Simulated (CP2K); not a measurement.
# NEXAFS of formic acid dimer from linear-response TDDFT, part 2 of 3

Where do the core excitations of formic acid dimer lie (O K and C K edges), and which settings decide that?

CP2K 2026.2; core excitations of formic acid dimer by linear-response TDDFT with core-valence separation.

So far. Step 2 (Geometry): The optimisation converged. Bond lengths (Å): O1–C2 1.323, C2–O3 1.235, O4–C5 1.323, C5–O6 1.235, O–H 1.022, C–H 1.104.

## Step 4: GW2X correction, O K edge

Level of this step: core excitations by linear-response TDDFT with core-valence separation, all-electron GAPW, PBEh(45%), GW2X correction of the core level (CP2K).

Changed: GW2X switched on. The orbitals of the earlier run with this functional and basis are copied in, so most of the SCF is skipped.

run.inp reads:

```
&GLOBAL
  PROJECT mol
  RUN_TYPE ENERGY
  PRINT_LEVEL LOW
  PREFERRED_DIAG_LIBRARY SCALAPACK
&END GLOBAL
&FORCE_EVAL
  &DFT
    BASIS_SET_FILE_NAME EMSL_BASIS_SETS
    POTENTIAL_FILE_NAME POTENTIAL
    AUTO_BASIS RI_XAS MEDIUM
    CHARGE 0
    &MGRID
      CUTOFF 300
      REL_CUTOFF 50
      NGRIDS 5
    &END MGRID
    &QS
      METHOD GAPW
    &END QS
    &POISSON
      PERIODIC NONE
      PSOLVER WAVELET
    &END POISSON
    &SCF
      SCF_GUESS RESTART
      EPS_SCF 1.0E-07
      MAX_SCF 60
    &END SCF
    &XC
      &XC_FUNCTIONAL
        &HYB_GGA_XC_PBEH
          _BETA 0.45
        &END HYB_GGA_XC_PBEH
      &END XC_FUNCTIONAL
      &HF
        FRACTION 0.45
        &MEMORY
          MAX_MEMORY 4800
        &END MEMORY
      &END HF
    &END XC
    &XAS_TDP
      &DONOR_STATES
        DEFINE_EXCITED BY_INDEX
        ATOM_LIST 1 3 4 6
        STATE_TYPES 1s 1s 1s 1s
        N_SEARCH 6
        LOCALIZE
      &END DONOR_STATES
      TAMM_DANCOFF T
      N_EXCITED 24
      GRID O 150 200
      &KERNEL
        RI_REGION 3
        &XC_FUNCTIONAL
          &HYB_GGA_XC_PBEH
            _BETA 0.45
          &END HYB_GGA_XC_PBEH
        &END XC_FUNCTIONAL
        &EXACT_EXCHANGE
          FRACTION 0.45
        &END EXACT_EXCHANGE
      &END KERNEL
      &GW2X
      &END GW2X
    &END XAS_TDP
    &LOCALIZE
    &END LOCALIZE
  &END DFT
  &SUBSYS
    &CELL
      ABC 13 13 13
      PERIODIC NONE
    &END CELL
    &TOPOLOGY
      &CENTER_COORDINATES
      &END CENTER_COORDINATES
    &END TOPOLOGY
    &COORD
      O     1.738131    0.276981   -0.639141
      C     1.365440   -0.964144   -0.907550
      O     0.271775   -1.471355   -0.640973
      O    -1.738131   -0.276981    0.639141
      C    -1.365440    0.964144    0.907550
      O    -0.271775    1.471355    0.640973
      H     0.974084    0.746046   -0.149221
      H     2.160163   -1.533895   -1.419628
      H    -0.974084   -0.746046    0.149221
      H    -2.160163    1.533895    1.419628
    &END COORD
    &KIND O
      BASIS_SET aug-cc-pVDZ
      POTENTIAL ALL
    &END KIND
    &KIND C
      BASIS_SET aug-cc-pVDZ
      POTENTIAL ALL
    &END KIND
    &KIND H
      BASIS_SET aug-cc-pVDZ
      POTENTIAL ALL
    &END KIND
  &END SUBSYS
&END FORCE_EVAL
```

Command:

```bash
OMP_NUM_THREADS=2 cp2k.psmp -i run.inp -o run.out
```

Numbers of over 12 decimals in the logs are rounded to 6 here.

The program printed:

```text
 [... SCF ...]
 Total energy:                                              -379.204883
 [...]
  # Start of calculations for donor state of type 1s for atom   3 of kind O
    The following localized MO(s) have been associated with the donor state(s)
    based on the overlap with the components of a minimal STO basis:
                                             Spin   MO index     overlap(sum)
                                                1          3          0.99667
    The next best overlap for spin 1 is 0.00000 for MO with index    1
    Mulliken population analysis retricted to the associated MO(s) yields:
                                                  Spin  MO index     charge
                                                     1         3      0.997
    - GW2X correction for donor MO with spin  1 and MO index    3:
                             iteration                convergence (eV)
                                     1                       16.710777
                                     2                        4.863155
                                     3                        0.139676
                                     4                        0.000094
      Final GW2X shift for this donor MO (eV):   4.805117
    Calculations done:
    First singlet XAS excitation energy (eV):                532.611061
    Ionization potentials for XPS (GW2X):                    538.517841
  # Start of calculations for donor state of type 1s for atom   4 of kind O
    The following localized MO(s) have been associated with the donor state(s)
    based on the overlap with the components of a minimal STO basis:
                                             Spin   MO index     overlap(sum)
                                                1          2          0.99649
    The next best overlap for spin 1 is 0.00000 for MO with index    1
    Mulliken population analysis retricted to the associated MO(s) yields:
                                                  Spin  MO index     charge
                                                     1         2      0.997
    - GW2X correction for donor MO with spin  1 and MO index    2:
                             iteration                convergence (eV)
[...]
Final GW2X shift for this donor MO (eV):   5.196300
    Calculations done:
    First singlet XAS excitation energy (eV):                535.043097
    Ionization potentials for XPS (GW2X):                    539.843822
  # Computing the RI 3-center Exchange integrals for batch    2(/   2) of 2 atoms of kind: O
  # Start of calculations for donor state of type 1s for atom   1 of kind O
    The following localized MO(s) have been associated with the donor state(s)
    based on the overlap with the components of a minimal STO basis:
                                             Spin   MO index     overlap(sum)
                                                1          1          0.99649
    The next best overlap for spin 1 is 0.00000 for MO with index    1
    Mulliken population analysis retricted to the associated MO(s) yields:
                                                  Spin  MO index     charge
                                                     1         1      0.997
    - GW2X correction for donor MO with spin  1 and MO index    1:
                             iteration                convergence (eV)
[...]
Final GW2X shift for this donor MO (eV):   5.196300
    Calculations done:
    First singlet XAS excitation energy (eV):                535.043097
    Ionization potentials for XPS (GW2X):                    539.843822
  # Start of calculations for donor state of type 1s for atom   6 of kind O
    The following localized MO(s) have been associated with the donor state(s)
    based on the overlap with the components of a minimal STO basis:
                                             Spin   MO index     overlap(sum)
                                                1          4          0.99667
    The next best overlap for spin 1 is 0.00000 for MO with index    1
    Mulliken population analysis retricted to the associated MO(s) yields:
                                                  Spin  MO index     charge
                                                     1         4      0.997
    - GW2X correction for donor MO with spin  1 and MO index    4:
                             iteration                convergence (eV)
[...]
3                        0.139676
                                     4                        0.000094
      Final GW2X shift for this donor MO (eV):   4.805117
    Calculations done:
    First singlet XAS excitation energy (eV):                532.611061
    Ionization potentials for XPS (GW2X):                    538.517841
  !===========================================================================!
  !     End of TDDFPT driven X-rays absorption spectroscopy calculations      !
  !===========================================================================!
 ENERGY| Total FORCE_EVAL ( QS ) energy [hartree]           -377.587151
```

It took 28 s on 2 threads of Arm Neoverse V2, shared host; peak memory 1.8 GiB; 49 s of CPU time.

The closing ENERGY line (-377.587 Ha) differs from the SCF total energy (-379.205 Ha); it is printed after the GW2X step and isn't used here.

Against PBEh(45%) in aug-cc-pVDZ, the leading lines move by +5.19 eV (O1, to 535.04), +4.80 eV (O3, to 532.61), +5.19 eV (O4, to 535.04) and +4.80 eV (O6, to 532.61).

```csv
atom,GW2X shift (eV),core ionisation energy (eV),leading line (eV),term value (eV)
O1,5.20,539.84,535.04,4.80
O3,4.81,538.52,532.61,5.91
O4,5.20,539.84,535.04,4.80
O6,4.81,538.52,532.61,5.91
```

## Step 5: C K edge, PBEh(45%), aug-cc-pVDZ

These atoms are excited: C2 (bonded to 2 O and H) and C5 (bonded to 2 O and H).

run.inp, as its differences from that of step 4:

```diff
@@ -45,4 +45,4 @@
         DEFINE_EXCITED BY_INDEX
-        ATOM_LIST 1 3 4 6
-        STATE_TYPES 1s 1s 1s 1s
+        ATOM_LIST 2 5
+        STATE_TYPES 1s 1s
         N_SEARCH 6
@@ -52,3 +52,3 @@
       N_EXCITED 24
-      GRID O 150 200
+      GRID C 150 200
       &KERNEL
@@ -64,4 +64,2 @@
       &END KERNEL
-      &GW2X
-      &END GW2X
     &END XAS_TDP
```

The program printed:

```text
 [... SCF ...]
 Total energy:                                              -379.204883
 [...]
  # Start of calculations for donor state of type 1s for atom   2 of kind C
    The following localized MO(s) have been associated with the donor state(s)
    based on the overlap with the components of a minimal STO basis:
                                             Spin   MO index     overlap(sum)
                                                1          5          1.00043
[...]
Mulliken population analysis retricted to the associated MO(s) yields:
                                                  Spin  MO index     charge
                                                     1         6      1.001
    Calculations done:
    First singlet XAS excitation energy (eV):                283.230442
  !===========================================================================!
  !     End of TDDFPT driven X-rays absorption spectroscopy calculations      !
  !===========================================================================!
 ENERGY| Total FORCE_EVAL ( QS ) energy [hartree]           -379.204883
```

Run time: 19 s. Hardware: 2 threads; peak memory 1.7 GiB; 33 s of CPU time.

174 basis functions. The leading line of an atom is its first one with 35 % of the strongest within 2.5 eV of its lowest line over the strength cut. The first lines with a strength over 0.0015, states within 0.01 eV together:

```csv
atom,energy (eV),states,"strength, one atom"
C2 (bonded to 2 O and H),283.23,1,0.0782
,288.24,1,0.0192
,289.78,1,0.0045
,289.83,1,0.0041
,290.99,1,0.0028
,291.19,1,0.0118
,291.21,1,0.0020
C5 (bonded to 2 O and H),283.23,1,0.0782
,288.24,1,0.0192
,289.78,1,0.0045
,289.83,1,0.0041
,290.99,1,0.0028
,291.19,1,0.0118
,291.21,1,0.0020
```

On this uncorrected scale the thresholds (GW2X ionisation energy less its shift, from the run below) lie at C2 290.5 and C5 290.5 eV; lines above them are discretised continuum.

Broadened with Gaussians of full width 0.5 eV, alike atoms added (oscillator strength per eV; rows of zeros left out):

```csv
E (eV),sum,C2,C5
282.50,0.001,0.000,0.000
282.75,0.023,0.012,0.012
283.00,0.164,0.082,0.082
283.25,0.291,0.145,0.145
283.50,0.132,0.066,0.066
283.75,0.015,0.008,0.008
287.75,0.005,0.003,0.003
288.00,0.038,0.019,0.019
288.25,0.072,0.036,0.036
288.50,0.034,0.017,0.017
288.75,0.005,0.002,0.002
289.00,0.003,0.001,0.001
289.25,0.004,0.002,0.002
289.50,0.012,0.006,0.006
289.75,0.031,0.016,0.016
290.00,0.021,0.011,0.011
290.25,0.004,0.002,0.002
290.50,0.001,0.001,0.001
290.75,0.012,0.006,0.006
291.00,0.047,0.023,0.023
291.25,0.070,0.035,0.035
291.50,0.056,0.028,0.028
291.75,0.037,0.018,0.018
292.00,0.031,0.016,0.016
292.25,0.070,0.035,0.035
292.50,0.062,0.031,0.031
292.75,0.028,0.014,0.014
293.00,0.026,0.013,0.013
293.25,0.016,0.008,0.008
293.50,0.025,0.013,0.013
293.75,0.038,0.019,0.019
294.00,0.021,0.010,0.010
294.25,0.020,0.010,0.010
294.50,0.026,0.013,0.013
294.75,0.017,0.008,0.008
```

## Step 6: GW2X correction, C K edge

Changed: GW2X switched on. The orbitals of the earlier run with this functional and basis are copied in, so most of the SCF is skipped.

run.inp, as its differences from that of step 5:

```diff
@@ -64,2 +64,4 @@
       &END KERNEL
+      &GW2X
+      &END GW2X
     &END XAS_TDP
```

The program printed:

```text
 [... SCF ...]
 Total energy:                                              -379.204883
 [...]
  # Start of calculations for donor state of type 1s for atom   2 of kind C
    The following localized MO(s) have been associated with the donor state(s)
    based on the overlap with the components of a minimal STO basis:
                                             Spin   MO index     overlap(sum)
                                                1          5          1.00043
[...]
3                        0.004590
      Final GW2X shift for this donor MO (eV):   7.226057
    Calculations done:
    First singlet XAS excitation energy (eV):                290.456499
    Ionization potentials for XPS (GW2X):                    297.681125
  !===========================================================================!
  !     End of TDDFPT driven X-rays absorption spectroscopy calculations      !
  !===========================================================================!
 ENERGY| Total FORCE_EVAL ( QS ) energy [hartree]           -377.587151
```

Wall time 20 s (2 threads); peak memory 1.7 GiB; 35 s of CPU time.

The closing ENERGY line (-377.587 Ha) differs from the SCF total energy (-379.205 Ha); it is printed after the GW2X step and isn't used here.

Against PBEh(45%) in aug-cc-pVDZ, the leading lines move by +7.23 eV (C2, to 290.46) and +7.23 eV (C5, to 290.46).

```csv
atom,GW2X shift (eV),core ionisation energy (eV),leading line (eV),term value (eV)
C2,7.23,297.68,290.46,7.22
C5,7.23,297.68,290.46,7.22
```

## Step 7: Another functional, O K edge

Changed: functional from PBEh(45%) to PBEh(60%).

run.inp reads:

```
&GLOBAL
  PROJECT mol
  RUN_TYPE ENERGY
  PRINT_LEVEL LOW
  PREFERRED_DIAG_LIBRARY SCALAPACK
&END GLOBAL
&FORCE_EVAL
  &DFT
    BASIS_SET_FILE_NAME EMSL_BASIS_SETS
    POTENTIAL_FILE_NAME POTENTIAL
    AUTO_BASIS RI_XAS MEDIUM
    CHARGE 0
    &MGRID
      CUTOFF 300
      REL_CUTOFF 50
      NGRIDS 5
    &END MGRID
    &QS
      METHOD GAPW
    &END QS
    &POISSON
      PERIODIC NONE
      PSOLVER WAVELET
    &END POISSON
    &SCF
      SCF_GUESS ATOMIC
      EPS_SCF 1.0E-07
      MAX_SCF 60
    &END SCF
    &XC
      &XC_FUNCTIONAL
        &HYB_GGA_XC_PBEH
          _BETA 0.60
        &END HYB_GGA_XC_PBEH
      &END XC_FUNCTIONAL
      &HF
        FRACTION 0.6
        &MEMORY
          MAX_MEMORY 4800
        &END MEMORY
      &END HF
    &END XC
    &XAS_TDP
      &DONOR_STATES
        DEFINE_EXCITED BY_INDEX
        ATOM_LIST 1 3 4 6
        STATE_TYPES 1s 1s 1s 1s
        N_SEARCH 6
        LOCALIZE
      &END DONOR_STATES
      TAMM_DANCOFF T
      N_EXCITED 24
      GRID O 150 200
      &KERNEL
        RI_REGION 3
        &XC_FUNCTIONAL
          &HYB_GGA_XC_PBEH
            _BETA 0.60
          &END HYB_GGA_XC_PBEH
        &END XC_FUNCTIONAL
        &EXACT_EXCHANGE
          FRACTION 0.6
        &END EXACT_EXCHANGE
      &END KERNEL
    &END XAS_TDP
    &LOCALIZE
    &END LOCALIZE
  &END DFT
  &SUBSYS
    &CELL
      ABC 13 13 13
      PERIODIC NONE
    &END CELL
    &TOPOLOGY
      &CENTER_COORDINATES
      &END CENTER_COORDINATES
    &END TOPOLOGY
    &COORD
      O     1.738131    0.276981   -0.639141
      C     1.365440   -0.964144   -0.907550
      O     0.271775   -1.471355   -0.640973
      O    -1.738131   -0.276981    0.639141
      C    -1.365440    0.964144    0.907550
      O    -0.271775    1.471355    0.640973
      H     0.974084    0.746046   -0.149221
      H     2.160163   -1.533895   -1.419628
      H    -0.974084   -0.746046    0.149221
      H    -2.160163    1.533895    1.419628
    &END COORD
    &KIND O
      BASIS_SET aug-cc-pVDZ
      POTENTIAL ALL
    &END KIND
    &KIND C
      BASIS_SET aug-cc-pVDZ
      POTENTIAL ALL
    &END KIND
    &KIND H
      BASIS_SET aug-cc-pVDZ
      POTENTIAL ALL
    &END KIND
  &END SUBSYS
&END FORCE_EVAL
```

The program printed:

```text
 [... SCF ...]
 Total energy:                                              -379.208032
 [...]
  # Start of calculations for donor state of type 1s for atom   3 of kind O
    The following localized MO(s) have been associated with the donor state(s)
    based on the overlap with the components of a minimal STO basis:
                                             Spin   MO index     overlap(sum)
                                                1          3          0.99709
[...]
Mulliken population analysis retricted to the associated MO(s) yields:
                                                  Spin  MO index     charge
                                                     1         4      0.997
    Calculations done:
    First singlet XAS excitation energy (eV):                533.629406
  !===========================================================================!
  !     End of TDDFPT driven X-rays absorption spectroscopy calculations      !
  !===========================================================================!
 ENERGY| Total FORCE_EVAL ( QS ) energy [hartree]           -379.208032
```

Wall time 61 s (2 threads); peak memory 1.7 GiB; 1.8 min of CPU time.

Against PBEh(45%) in aug-cc-pVDZ, the leading lines move by +6.31 eV (O1, to 536.16), +5.82 eV (O3, to 533.63), +6.31 eV (O4, to 536.16) and +5.82 eV (O6, to 533.63); the strength of O1's goes from 0.0217 to 0.0253. The next line of O1 over the strength cut lies 3.33 eV higher, against 3.04.

## Step 8: Another basis, O K edge

Changed: basis from aug-cc-pVDZ to pc-1.

run.inp reads:

```
&GLOBAL
  PROJECT mol
  RUN_TYPE ENERGY
  PRINT_LEVEL LOW
  PREFERRED_DIAG_LIBRARY SCALAPACK
&END GLOBAL
&FORCE_EVAL
  &DFT
    BASIS_SET_FILE_NAME EMSL_BASIS_SETS
    POTENTIAL_FILE_NAME POTENTIAL
    AUTO_BASIS RI_XAS MEDIUM
    CHARGE 0
    &MGRID
      CUTOFF 300
      REL_CUTOFF 50
      NGRIDS 5
    &END MGRID
    &QS
      METHOD GAPW
    &END QS
    &POISSON
      PERIODIC NONE
      PSOLVER WAVELET
    &END POISSON
    &SCF
      SCF_GUESS ATOMIC
      EPS_SCF 1.0E-07
      MAX_SCF 60
    &END SCF
    &XC
      &XC_FUNCTIONAL
        &HYB_GGA_XC_PBEH
          _BETA 0.45
        &END HYB_GGA_XC_PBEH
      &END XC_FUNCTIONAL
      &HF
        FRACTION 0.45
        &MEMORY
          MAX_MEMORY 4800
        &END MEMORY
      &END HF
    &END XC
    &XAS_TDP
      &DONOR_STATES
        DEFINE_EXCITED BY_INDEX
        ATOM_LIST 1 3 4 6
        STATE_TYPES 1s 1s 1s 1s
        N_SEARCH 6
        LOCALIZE
      &END DONOR_STATES
      TAMM_DANCOFF T
      N_EXCITED 24
      GRID O 150 200
      &KERNEL
        RI_REGION 3
        &XC_FUNCTIONAL
          &HYB_GGA_XC_PBEH
            _BETA 0.45
          &END HYB_GGA_XC_PBEH
        &END XC_FUNCTIONAL
        &EXACT_EXCHANGE
          FRACTION 0.45
        &END EXACT_EXCHANGE
      &END KERNEL
    &END XAS_TDP
    &LOCALIZE
    &END LOCALIZE
  &END DFT
  &SUBSYS
    &CELL
      ABC 13 13 13
      PERIODIC NONE
    &END CELL
    &TOPOLOGY
      &CENTER_COORDINATES
      &END CENTER_COORDINATES
    &END TOPOLOGY
    &COORD
      O     1.738131    0.276981   -0.639141
      C     1.365440   -0.964144   -0.907550
      O     0.271775   -1.471355   -0.640973
      O    -1.738131   -0.276981    0.639141
      C    -1.365440    0.964144    0.907550
      O    -0.271775    1.471355    0.640973
      H     0.974084    0.746046   -0.149221
      H     2.160163   -1.533895   -1.419628
      H    -0.974084   -0.746046    0.149221
      H    -2.160163    1.533895    1.419628
    &END COORD
    &KIND O
      BASIS_SET pc-1
      POTENTIAL ALL
    &END KIND
    &KIND C
      BASIS_SET pc-1
      POTENTIAL ALL
    &END KIND
    &KIND H
      BASIS_SET pc-1
      POTENTIAL ALL
    &END KIND
  &END SUBSYS
&END FORCE_EVAL
```

The program printed:

```text
 [... SCF ...]
 Total energy:                                              -379.068509
 [...]
  # Start of calculations for donor state of type 1s for atom   3 of kind O
    The following localized MO(s) have been associated with the donor state(s)
    based on the overlap with the components of a minimal STO basis:
                                             Spin   MO index     overlap(sum)
                                                1          3          0.99881
[...]
Mulliken population analysis retricted to the associated MO(s) yields:
                                                  Spin  MO index     charge
                                                     1         4      0.999
    Calculations done:
    First singlet XAS excitation energy (eV):                527.160001
  !===========================================================================!
  !     End of TDDFPT driven X-rays absorption spectroscopy calculations      !
  !===========================================================================!
 ENERGY| Total FORCE_EVAL ( QS ) energy [hartree]           -379.068509
```

It took 38 s on 2 threads; peak memory 1.2 GiB; 61 s of CPU time.

Against PBEh(45%) in aug-cc-pVDZ, the leading lines move by -0.60 eV (O1, to 529.25), -0.65 eV (O3, to 527.16), -0.60 eV (O4, to 529.25) and -0.65 eV (O6, to 527.16); the strength of O1's goes from 0.0217 to 0.0231. The next line of O1 over the strength cut lies 4.08 eV higher, against 3.04.

```csv
atom,energy (eV),states,"strength, one atom"
"O1 (bonded to C and H, gives 1 H bond)",529.25,1,0.0231
,533.33,1,0.0171
,533.86,1,0.0132
,535.38,1,0.0217
"O3 (bonded to C, takes 1 H bond)",527.16,1,0.0380
,533.08,1,0.0045
,533.14,1,0.0071
,534.83,1,0.0050
"O4 (bonded to C and H, gives 1 H bond)",529.25,1,0.0231
,533.33,1,0.0171
,533.86,1,0.0132
,535.38,1,0.0217
"O6 (bonded to C, takes 1 H bond)",527.16,1,0.0380
,533.08,1,0.0045
,533.14,1,0.0071
,534.83,1,0.0050
```

(Part 2 of 3 ends here.)

[Banner, clock and machine lines of the logs are left out without a mark of their own.]

[Logs are printed without paths, hosts, clocks, repeated set-up lines and the standing remarks that a program may print on its own settings, such as how far it seeks lower states.]

[Hosts, paths, dates, database ids (printed as entryN), source tags and the programs' standing remarks are cut or masked in the printed files.]
